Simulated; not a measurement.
Entries from a set of simulations; values are calculated unless marked as measured.

```cif
data_pd12rh13
_symmetry_space_group_name_H-M 'P 1'
_symmetry_Int_Tables_number 1
_cell_length_a 2.6892
_cell_length_b 2.6892
_cell_length_c 64.6991
_cell_angle_alpha 90.000
_cell_angle_beta 90.000
_cell_angle_gamma 90.000
_cell_volume 467.89
loop_
_atom_site_label
_atom_site_type_symbol
_atom_site_fract_x
_atom_site_fract_y
_atom_site_fract_z
_atom_site_occupancy
Rh1 Rh 0.00000 0.00000 0.10819 1
Rh2 Rh 0.50000 0.50000 0.13758 1
Rh3 Rh 0.00000 0.00000 0.16697 1
Rh4 Rh 0.50000 0.50000 0.19637 1
Rh5 Rh 0.00000 0.00000 0.22576 1
Rh6 Rh 0.50000 0.50000 0.25515 1
Rh7 Rh 0.00000 0.00000 0.28454 1
Rh8 Rh 0.50000 0.50000 0.31393 1
Rh9 Rh 0.00000 0.00000 0.34332 1
Rh10 Rh 0.50000 0.50000 0.37271 1
Rh11 Rh 0.00000 0.00000 0.40210 1
Rh12 Rh 0.50000 0.50000 0.43149 1
Rh13 Rh 0.00000 0.00000 0.46088 1
Pd14 Pd 0.00000 0.00000 0.54589 1
Pd15 Pd 0.50000 0.50000 0.57734 1
Pd16 Pd 0.00000 0.00000 0.60878 1
Pd17 Pd 0.50000 0.50000 0.64023 1
Pd18 Pd 0.00000 0.00000 0.67168 1
Pd19 Pd 0.50000 0.50000 0.70313 1
Pd20 Pd 0.00000 0.00000 0.73457 1
Pd21 Pd 0.50000 0.50000 0.76602 1
Pd22 Pd 0.00000 0.00000 0.79747 1
Pd23 Pd 0.50000 0.50000 0.82891 1
Pd24 Pd 0.00000 0.00000 0.86036 1
Pd25 Pd 0.50000 0.50000 0.89181 1
_calc_subject 'Rh(100) / 5.5 Å vacuum / Pd(100): current against voltage'
_calc_method 'plane-wave DFT, PBEsol, PAW files; density and current solved under bias between two reservoirs (Landauer), atoms on ideal sites; PAW set soft_1 (and 1 further level or step)'
_calc_program 'unnamed code'
_calc_settings_of_one_run 'cutoff 420 eV, 7×7×1 k-mesh, Fermi-Dirac occupations, smearing width 0.1 eV, left face Rh(100), right face Pd(100), gap 5.5 A, plane to plane, PAW set soft 1'
_calc_cost '1 run, 18 min in all on 4 threads of Intel Xeon Platinum 8488C (Sapphire Rapids), shared host (the runs of this entry)'
_calc_notes 'The program’s warnings: xc potential rough in thin density. On every other k-point the current differs by up to 5.3 % (at -0.8 V), a sign, though no proof, that the mesh serves.'
_calc_conductance_at_0_v '3.1e13 S/m²'
_calc_current_density_at_minus_1p6_v '-4.78e13 A/m²'
_calc_current_density_at_minus_0p8_v '-2.72e13 A/m²'
_calc_current_density_at_0p8_v '2.81e13 A/m²'
_calc_current_density_at_1p6_v '5.27e13 A/m²'
_calc_voltage_drop_at_1p6_v '1.58 V'
```

[Logs are printed without paths, hosts, clocks, repeated set-up lines and the standing remarks that a program may print on its own settings, such as how far it seeks lower states.]

[Hosts, paths, dates, database ids (printed as entryN), source tags and the programs' standing remarks are cut or masked in the printed files.]
